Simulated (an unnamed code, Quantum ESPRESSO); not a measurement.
# Complex bands of BaTiO3, cubic perovskite type, lattice constant set to 3.969 Å, part 2 of 4

How good a tunnel barrier is BaTiO3, cubic perovskite type, lattice constant set to 3.969 Å?

Quantum ESPRESSO 7.5; plane-wave DFT, LDA, PseudoDojo norm-conserving pseudopotentials; cross-check by the unnamed code with PAW datasets.

So far. Step 2 (Self-consistent run): The run needed 14 iterations to bring the estimated error under 1e-09 Ry.

## Step 3: Complex bands with pwcond.x

Level of this step: complex band structure by pwcond; plane-wave DFT, LDA, PseudoDojo norm-conserving pseudopotentials (Quantum ESPRESSO).

ikind = 0 solves one period of the crystal for all kz, real and complex, at each energy and k across. ewind and epsproj trim the two-dimensional plane-wave basis; nz1 sets the subslabs.

The input, cbs.in:

```
&inputcond
  outdir = './out'
  prefixl = 'scf'
  band_file = 'cbs'
  ikind = 0
  ewind = 4.0
  epsproj = 1e-05
  nz1 = 7
  energy0 = 4.93
  denergy = -0.17
/
4
  0.00000000 0.00000000 1.00000000
  0.50000000 0.00000000 1.00000000
  0.50000000 0.50000000 1.00000000
  0.25000000 0.00000000 1.00000000
42
```

Started as:

```sh
> OMP_NUM_THREADS=1 mpirun -n 2 pwcond.x -in cbs.in > cbs.out
```

The log of the run:

```text
[banner, memory and clock lines left out]
Program PWCOND v.7.5 starts

          URL

     ./out/scf.save/

     IMPORTANT: XC functional enforced from input :
     Exchange-correlation= PW
                           (   1   4   0   0   0   0   0)
     Any further DFT definition will be discarded
     Please, verify this is what you really want

     Check: negative core charge=   -0.000002
     Reading collected, re-writing distributed wavefunctions

===== INPUT FILE containing the left lead =====

     GEOMETRY:

     lattice parameter (alat)  =       7.5003  a.u.
     the volume                =     421.9295 (a.u.)^3
     the cross section         =      56.2548 (a.u.)^2
     l of the unit cell        =       1.0000 (alat)
     number of atoms/cell      =            5
     number of atomic types    =            3

     crystal axes: (cart. coord. in units of alat)
               a(1) = (  1.0000  0.0000  0.0000 )
               a(2) = (  0.0000  1.0000  0.0000 )
               a(3) = (  0.0000  0.0000  1.0000 )

   Cartesian axes

     site n.     atom                  positions (alat units)
          1        Ba     tau(  1)=(  0.0000  0.0000  1.0000  )
          2        O      tau(  2)=(  0.5000  0.5000  1.0000  )
          3        Ti     tau(  3)=(  0.5000  0.5000  0.5000  )
          4        O      tau(  4)=(  0.5000  0.0000  0.5000  )
          5        O      tau(  5)=(  0.0000  0.5000  0.5000  )

     nr1s                      =           45
     nr2s                      =           45
     nr3s                      =           45
     nr1sx                     =           45
     nr2sx                     =           45
     nr3sx                     =           45
     nr1                       =           45
     nr2                       =           45
     nr3                       =           45
     nr1x                      =           45
     nr2x                      =           45
     nr3x                      =           45

 _______________________________
  Radii of nonlocal spheres:

     type       ibeta     ang. mom.          radius (alat units)
       Ba         1         0                    0.2813
       Ba         2         0                    0.2853
       Ba         3         1                    0.2533
       Ba         4         1                    0.2573
       Ba         5         2                    0.2880
       Ba         6         2                    0.2920
       O          1         0                    0.1787
       O          2         0                    0.1800
       O          3         1                    0.1920
       O          4         1                    0.1933
       O          5         2                    0.1813
       Ti         1         0                    0.1773
       Ti         2         0                    0.1800
       Ti         3         1                    0.1720
       Ti         4         1                    0.1760
       Ti         5         2                    0.2200
       Ti         6         2                    0.2227
----- General information -----

----- Complex band structure calculation -----

     nrx                       =           45
     nry                       =           45
     nz1                       =            7

     energy0               =         4.9E+00
     denergy               =        -1.7E-01
     nenergy               =         42
     ecut2d                =         7.6E+01
     ewind                 =         4.0E+00
     epsproj               =         1.0E-05

     number of k_|| points=    4
                       cryst. coord.
        k(    1) = (   0.0000000   0.0000000), wk =   0.2500000
        k(    2) = (   0.5000000   0.0000000), wk =   0.2500000
        k(    3) = (   0.5000000   0.5000000), wk =   0.2500000
        k(    4) = (   0.2500000   0.0000000), wk =   0.2500000
----- Information about left lead -----

     nocros                   =           31
     noins                    =           44
     norb                     =          106
     norbf                    =          106
     nrz                      =           45

      iorb      type   ibeta   ang. mom.   m       position (alat)
        1        1       1        0        1   taunew(   1)=(  0.0000  0.0000  0.0000)
        2        1       2        0        1   taunew(   2)=(  0.0000  0.0000  0.0000)
        3        1       3        1        1   taunew(   3)=(  0.0000  0.0000  0.0000)
        4        1       3        1        2   taunew(   4)=(  0.0000  0.0000  0.0000)
        5        1       3        1        3   taunew(   5)=(  0.0000  0.0000  0.0000)
        6        1       4        1        1   taunew(   6)=(  0.0000  0.0000  0.0000)
        7        1       4        1        2   taunew(   7)=(  0.0000  0.0000  0.0000)
        8        1       4        1        3   taunew(   8)=(  0.0000  0.0000  0.0000)
        9        1       5        2        1   taunew(   9)=(  0.0000  0.0000  0.0000)
       10        1       5        2        2   taunew(  10)=(  0.0000  0.0000  0.0000)
       11        1       5        2        3   taunew(  11)=(  0.0000  0.0000  0.0000)
       12        1       5        2        4   taunew(  12)=(  0.0000  0.0000  0.0000)
       13        1       5        2        5   taunew(  13)=(  0.0000  0.0000  0.0000)
       14        1       6        2        1   taunew(  14)=(  0.0000  0.0000  0.0000)
       15        1       6        2        2   taunew(  15)=(  0.0000  0.0000  0.0000)
       16        1       6        2        3   taunew(  16)=(  0.0000  0.0000  0.0000)
       17        1       6        2        4   taunew(  17)=(  0.0000  0.0000  0.0000)
       18        1       6        2        5   taunew(  18)=(  0.0000  0.0000  0.0000)
       19        2       1        0        1   taunew(  19)=(  0.5000  0.5000  0.0000)
       20        2       2        0        1   taunew(  20)=(  0.5000  0.5000  0.0000)
       21        2       3        1        1   taunew(  21)=(  0.5000  0.5000  0.0000)
       22        2       3        1        2   taunew(  22)=(  0.5000  0.5000  0.0000)
       23        2       3        1        3   taunew(  23)=(  0.5000  0.5000  0.0000)
       24        2       4        1        1   taunew(  24)=(  0.5000  0.5000  0.0000)
       25        2       4        1        2   taunew(  25)=(  0.5000  0.5000  0.0000)
       26        2       4        1        3   taunew(  26)=(  0.5000  0.5000  0.0000)
       27        2       5        2        1   taunew(  27)=(  0.5000  0.5000  0.0000)
       28        2       5        2        2   taunew(  28)=(  0.5000  0.5000  0.0000)
       29        2       5        2        3   taunew(  29)=(  0.5000  0.5000  0.0000)
[...]
33        3       2        0        1   taunew(  33)=(  0.5000  0.5000  0.5000)
       34        3       3        1        1   taunew(  34)=(  0.5000  0.5000  0.5000)
       35        3       3        1        2   taunew(  35)=(  0.5000  0.5000  0.5000)
       36        3       3        1        3   taunew(  36)=(  0.5000  0.5000  0.5000)
       37        3       4        1        1   taunew(  37)=(  0.5000  0.5000  0.5000)
       38        3       4        1        2   taunew(  38)=(  0.5000  0.5000  0.5000)
       39        3       4        1        3   taunew(  39)=(  0.5000  0.5000  0.5000)
       40        3       5        2        1   taunew(  40)=(  0.5000  0.5000  0.5000)
       41        3       5        2        2   taunew(  41)=(  0.5000  0.5000  0.5000)
       42        3       5        2        3   taunew(  42)=(  0.5000  0.5000  0.5000)
       43        3       5        2        4   taunew(  43)=(  0.5000  0.5000  0.5000)
       44        3       5        2        5   taunew(  44)=(  0.5000  0.5000  0.5000)
       45        3       6        2        1   taunew(  45)=(  0.5000  0.5000  0.5000)
       46        3       6        2        2   taunew(  46)=(  0.5000  0.5000  0.5000)
       47        3       6        2        3   taunew(  47)=(  0.5000  0.5000  0.5000)
       48        3       6        2        4   taunew(  48)=(  0.5000  0.5000  0.5000)
       49        3       6        2        5   taunew(  49)=(  0.5000  0.5000  0.5000)
       50        2       1        0        1   taunew(  50)=(  0.5000  0.0000  0.5000)
       51        2       2        0        1   taunew(  51)=(  0.5000  0.0000  0.5000)
       52        2       3        1        1   taunew(  52)=(  0.5000  0.0000  0.5000)
       53        2       3        1        2   taunew(  53)=(  0.5000  0.0000  0.5000)
       54        2       3        1        3   taunew(  54)=(  0.5000  0.0000  0.5000)
       55        2       4        1        1   taunew(  55)=(  0.5000  0.0000  0.5000)
       56        2       4        1        2   taunew(  56)=(  0.5000  0.0000  0.5000)
       57        2       4        1        3   taunew(  57)=(  0.5000  0.0000  0.5000)
       58        2       5        2        1   taunew(  58)=(  0.5000  0.0000  0.5000)
       59        2       5        2        2   taunew(  59)=(  0.5000  0.0000  0.5000)
       60        2       5        2        3   taunew(  60)=(  0.5000  0.0000  0.5000)
       61        2       5        2        4   taunew(  61)=(  0.5000  0.0000  0.5000)
       62        2       5        2        5   taunew(  62)=(  0.5000  0.0000  0.5000)
       63        2       1        0        1   taunew(  63)=(  0.0000  0.5000  0.5000)
       64        2       2        0        1   taunew(  64)=(  0.0000  0.5000  0.5000)
       65        2       3        1        1   taunew(  65)=(  0.0000  0.5000  0.5000)
       66        2       3        1        2   taunew(  66)=(  0.0000  0.5000  0.5000)
       67        2       3        1        3   taunew(  67)=(  0.0000  0.5000  0.5000)
       68        2       4        1        1   taunew(  68)=(  0.0000  0.5000  0.5000)
       69        2       4        1        2   taunew(  69)=(  0.0000  0.5000  0.5000)
       70        2       4        1        3   taunew(  70)=(  0.0000  0.5000  0.5000)
       71        2       5        2        1   taunew(  71)=(  0.0000  0.5000  0.5000)
       72        2       5        2        2   taunew(  72)=(  0.0000  0.5000  0.5000)
       73        2       5        2        3   taunew(  73)=(  0.0000  0.5000  0.5000)
       74        2       5        2        4   taunew(  74)=(  0.0000  0.5000  0.5000)
       75        2       5        2        5   taunew(  75)=(  0.0000  0.5000  0.5000)
       76        1       1        0        1   taunew(  76)=(  0.0000  0.0000  1.0000)
       77        1       2        0        1   taunew(  77)=(  0.0000  0.0000  1.0000)
       78        1       3        1        1   taunew(  78)=(  0.0000  0.0000  1.0000)
       79        1       3        1        2   taunew(  79)=(  0.0000  0.0000  1.0000)
       80        1       3        1        3   taunew(  80)=(  0.0000  0.0000  1.0000)
       81        1       4        1        1   taunew(  81)=(  0.0000  0.0000  1.0000)
       82        1       4        1        2   taunew(  82)=(  0.0000  0.0000  1.0000)
       83        1       4        1        3   taunew(  83)=(  0.0000  0.0000  1.0000)
       84        1       5        2        1   taunew(  84)=(  0.0000  0.0000  1.0000)
       85        1       5        2        2   taunew(  85)=(  0.0000  0.0000  1.0000)
       86        1       5        2        3   taunew(  86)=(  0.0000  0.0000  1.0000)
       87        1       5        2        4   taunew(  87)=(  0.0000  0.0000  1.0000)
       88        1       5        2        5   taunew(  88)=(  0.0000  0.0000  1.0000)
       89        1       6        2        1   taunew(  89)=(  0.0000  0.0000  1.0000)
       90        1       6        2        2   taunew(  90)=(  0.0000  0.0000  1.0000)
       91        1       6        2        3   taunew(  91)=(  0.0000  0.0000  1.0000)
       92        1       6        2        4   taunew(  92)=(  0.0000  0.0000  1.0000)
       93        1       6        2        5   taunew(  93)=(  0.0000  0.0000  1.0000)
       94        2       1        0        1   taunew(  94)=(  0.5000  0.5000  1.0000)
       95        2       2        0        1   taunew(  95)=(  0.5000  0.5000  1.0000)
       96        2       3        1        1   taunew(  96)=(  0.5000  0.5000  1.0000)
       97        2       3        1        2   taunew(  97)=(  0.5000  0.5000  1.0000)
       98        2       3        1        3   taunew(  98)=(  0.5000  0.5000  1.0000)
       99        2       4        1        1   taunew(  99)=(  0.5000  0.5000  1.0000)
      100        2       4        1        2   taunew( 100)=(  0.5000  0.5000  1.0000)
      101        2       4        1        3   taunew( 101)=(  0.5000  0.5000  1.0000)
      102        2       5        2        1   taunew( 102)=(  0.5000  0.5000  1.0000)
      103        2       5        2        2   taunew( 103)=(  0.5000  0.5000  1.0000)
      104        2       5        2        3   taunew( 104)=(  0.5000  0.5000  1.0000)
      105        2       5        2        4   taunew( 105)=(  0.5000  0.5000  1.0000)
      106        2       5        2        5   taunew( 106)=(  0.5000  0.5000  1.0000)
 ngper, shell number =          341          47
 ngper, n2d =          341         120
---  E-Ef =    4.9300000  k =    0.0000000   0.0000000
---  ie =          1  ik =          1
 Nchannels of the left tip =            1
 Right moving states:
   k1(2pi/a)   k2(2pi/a)   E-Ef (eV)
   0.1694599  -0.0000000   4.9300000
 Left moving states:
   k1(2pi/a)   k2(2pi/a)   E-Ef (eV)
  -0.1694599  -0.0000000   4.9300000

---  E-Ef =    4.7600000  k =    0.0000000   0.0000000
---  ie =          2  ik =          1
 Nchannels of the left tip =            1
 Right moving states:
   k1(2pi/a)   k2(2pi/a)   E-Ef (eV)
   0.1431095  -0.0000000   4.7600000
 Left moving states:
   k1(2pi/a)   k2(2pi/a)   E-Ef (eV)
  -0.1431095  -0.0000000   4.7600000
[... further energies and points left out ...]
---  E-Ef =   -1.8700000  k =    0.2500000   0.0000000
---  ie =         41  ik =          4
 Nchannels of the left tip =            2
 Right moving states:
   k1(2pi/a)   k2(2pi/a)   E-Ef (eV)
  -0.0594605   0.0000000  -1.8700000
  -0.1984944   0.0000000  -1.8700000
 Left moving states:
   k1(2pi/a)   k2(2pi/a)   E-Ef (eV)
   0.0594605   0.0000000  -1.8700000
   0.1984944   0.0000000  -1.8700000

---  E-Ef =   -2.0400000  k =    0.2500000   0.0000000
---  ie =         42  ik =          4
 Nchannels of the left tip =            2
 Right moving states:
   k1(2pi/a)   k2(2pi/a)   E-Ef (eV)
  -0.0965015   0.0000000  -2.0400000
  -0.2521067   0.0000000  -2.0400000
 Left moving states:
   k1(2pi/a)   k2(2pi/a)   E-Ef (eV)
   0.0965015   0.0000000  -2.0400000
   0.2521067   0.0000000  -2.0400000

Note: The following floating-point exceptions are signalling: IEEE_UNDERFLOW_FLAG IEEE_DENORMAL
Note: The following floating-point exceptions are signalling: IEEE_UNDERFLOW_FLAG IEEE_DENORMAL
```

Hardware: 2 MPI ranks of AMD EPYC 9R45, shared host.

Numbers from this step:

- peak of the smallest κ at the zone centre: 0.232 Å⁻¹
- energy of the peak at the zone centre: 0.85 eV
- peak of the smallest κ at (1/2, 0): 0.279 Å⁻¹
- peak of the smallest κ at (1/2, 1/2): 0.34 Å⁻¹
- peak of the smallest κ at (1/4, 0): 0.261 Å⁻¹

K across = (0, 0) in the cell's reciprocal vectors; values within 0.0025 1/Å of each other count once, columns are sorted by size at each energy, a dash where no further value was kept. The Im kz of the slowest decaying states by energy, zero at the highest filled level of the SCF mesh:

```csv
energy (eV),decay 1 (Å⁻¹),decay 2 (Å⁻¹),decay 3 (Å⁻¹)
-2.04,0.102,0.106,0.175
-1.87,0.226,0.865,0.872
-1.70,0.265,0.857,0.918
-1.53,0.297,0.849,0.941
-1.36,0.325,0.699,0.84
-1.02,0.105,0.167,0.369
-0.85,0.185,0.246,0.376
-0.68,0.218,0.23,0.297
-0.51,0.263,0.334,0.42
-0.34,0.29,0.363,0.433
-0.17,0.316,0.385,0.444
0.00,0.077,0.088,0.346
0.17,0.141,0.195,0.382
0.34,0.174,0.231,0.42
0.68,0.217,0.246,0.447
0.85,0.232,0.24,0.453
1.02,0.229,0.244,0.457
1.19,0.211,0.253,0.459
1.36,0.185,0.26,0.461
1.53,0.148,0.266,0.46
1.70,0.087,0.269,0.459
1.87,0.271,0.448,0.457
2.04,0.052,0.272,0.453
2.21,0.271,0.448,0.479
2.55,0.265,0.435,0.464
2.72,0.259,0.427,0.455
2.89,0.252,0.417,0.444
3.06,0.242,0.407,0.432
3.23,0.23,0.394,0.418
3.40,0.216,0.38,0.402
3.57,0.198,0.365,0.384
3.74,0.116,0.175,0.347
3.91,0.144,0.197,0.327
4.25,0.259,0.29,0.293
4.42,0.257,0.262,0.328
4.59,0.219,0.358,0.497
4.76,0.17,0.385,0.485
4.93,0.096,0.408,0.472
```

K across = (0, 0) in the cell's reciprocal vectors. The Re kz of states that move upwards by energy, zero at the highest filled level of the SCF mesh:

```csv
energy (eV),channel 1 (Å⁻¹),channel 2 (Å⁻¹),channel 3 (Å⁻¹),channel 4 (Å⁻¹)
-2.04,-,-,-,-
-1.70,-0.555,-0.449,-0.449,-0.446
-1.53,-0.490,-0.345,-0.331,-0.331
-1.19,-0.384,-0.133,-0.133,-0.105
-0.85,-0.292,-,-,-
-0.68,-0.247,-,-,-
-0.34,-0.380,-0.380,-0.148,-
-0.17,-0.227,-0.227,-0.0777,-
0.00,-,-,-,-
0.17,-,-,-,-
0.51,-,-,-,-
0.68,-,-,-,-
1.02,-,-,-,-
1.36,-,-,-,-
1.53,-,-,-,-
1.87,0.0963,0.0963,-,-
2.21,0.224,0.224,0.633,-
2.38,0.274,0.274,-,-
2.72,0.369,0.369,-,-
3.06,0.467,0.467,-,-
3.23,0.522,0.522,-,-
3.57,0.675,0.675,-,-
3.74,-,-,-,-
4.08,-,-,-,-
4.42,0.131,-,-,-
4.59,0.182,-,-,-
4.93,0.268,-,-,-
```

K across = (1/2, 0) in the cell's reciprocal vectors; values within 0.0025 1/Å of each other count once, columns are sorted by size at each energy, a dash where no further value was kept. The Im kz of the slowest decaying states by energy, zero at the highest filled level of the SCF mesh:

```
energy (eV)  decay 1 (Å⁻¹)  decay 2 (Å⁻¹)  decay 3 (Å⁻¹)
      -2.04           0.15          0.252          0.445
      -1.70          0.056          0.235          0.252
      -1.36          0.178          0.276           1.01
      -1.02          0.366          0.965           1.23
      -0.68          0.044            0.1          0.204
      -0.34          0.179          0.276          0.343
       0.00          0.172           0.23          0.248
       0.34          0.261          0.275          0.446
       0.68          0.279          0.515           0.54
       1.02          0.264          0.295          0.546
       1.36          0.228          0.303          0.566
       1.53            0.2          0.305          0.565
       1.87          0.092          0.305          0.556
       2.21          0.301          0.539           0.59
       2.55          0.293          0.511          0.594
       2.89          0.279          0.471          0.596
       3.23          0.257          0.408            0.6
       3.57          0.224          0.274          0.611
       3.91           0.17          0.196          0.324
       4.25          0.199          0.295          0.466
       4.59           0.32          0.362          0.486
       4.93          0.384          0.412          0.488
```

K across = (1/2, 1/2) in the cell's reciprocal vectors; values within 0.0025 1/Å of each other count once, columns are sorted by size at each energy, a dash where no further value was kept. Table of Im kz of the slowest decaying states by energy, zero at the highest filled level of the SCF mesh:

| energy (eV) | decay 1 (Å⁻¹) | decay 2 (Å⁻¹) | decay 3 (Å⁻¹) |
| --- | --- | --- | --- |
| -2.04 | 0.202 | 0.454 | 1.03 |
| -1.87 | 0.257 | 0.473 | 1.04 |
| -1.70 | 0.033 | 0.3 | 0.48 |
| -1.53 | 0.119 | 0.336 | 0.477 |
| -1.36 | 0.161 | 0.368 | 0.466 |
| -1.02 | 0.217 | 0.409 | 0.422 |
| -0.85 | 0.092 | 0.237 | 0.446 |
| -0.68 | 0.254 | 0.469 | 0.605 |
| -0.51 | 0.269 | 0.489 | 0.642 |
| -0.34 | 0.281 | 0.509 | 0.668 |
| -0.17 | 0.292 | 0.528 | 0.686 |
| 0.00 | 0.302 | 0.542 | 0.546 |
| 0.17 | 0.171 | 0.31 | 0.563 |
| 0.34 | 0.237 | 0.317 | 0.513 |
| 0.68 | 0.316 | 0.328 | 0.611 |
| 0.85 | 0.332 | 0.343 | 0.627 |
| 1.02 | 0.335 | 0.366 | 0.642 |
| 1.19 | 0.338 | 0.385 | 0.657 |
| 1.36 | 0.339 | 0.401 | 0.671 |
| 1.53 | 0.34 | 0.415 | 0.686 |
| 1.70 | 0.34 | 0.427 | 0.672 |
| 1.87 | 0.339 | 0.437 | 0.657 |
| 2.04 | 0.338 | 0.445 | 0.639 |
| 2.21 | 0.335 | 0.453 | 0.618 |
| 2.55 | 0.328 | 0.464 | 0.565 |
| 2.72 | 0.324 | 0.468 | 0.532 |
| 2.89 | 0.318 | 0.471 | 0.494 |
| 3.06 | 0.312 | 0.448 | 0.474 |
| 3.23 | 0.304 | 0.39 | 0.476 |
| 3.40 | 0.296 | 0.314 | 0.477 |
| 3.57 | 0.195 | 0.286 | 0.478 |
| 3.74 | 0.274 | 0.48 | 0.571 |
| 3.91 | 0.262 | 0.48 | 0.805 |
| 4.25 | 0.23 | 0.487 | 0.77 |
| 4.42 | 0.109 | 0.209 | 0.493 |
| 4.59 | 0.185 | 0.212 | 0.221 |
| 4.76 | 0.155 | 0.271 | 0.389 |
| 4.93 | 0.113 | 0.297 | 0.486 |

(Continued in part 3 of 4.)

[Logs are printed without paths, hosts, clocks, repeated set-up lines and the standing remarks that a program may print on its own settings, such as how far it seeks lower states.]

[Hosts, paths, dates, database ids (printed as entryN), source tags and the programs' standing remarks are cut or masked in the printed files.]

[Maps of the electrostatic potential energy from the unnamed code leave out the sawtooth potential of an applied field or a dipole correction, so their vacuum need not be flat; planar profiles and work functions include it.]
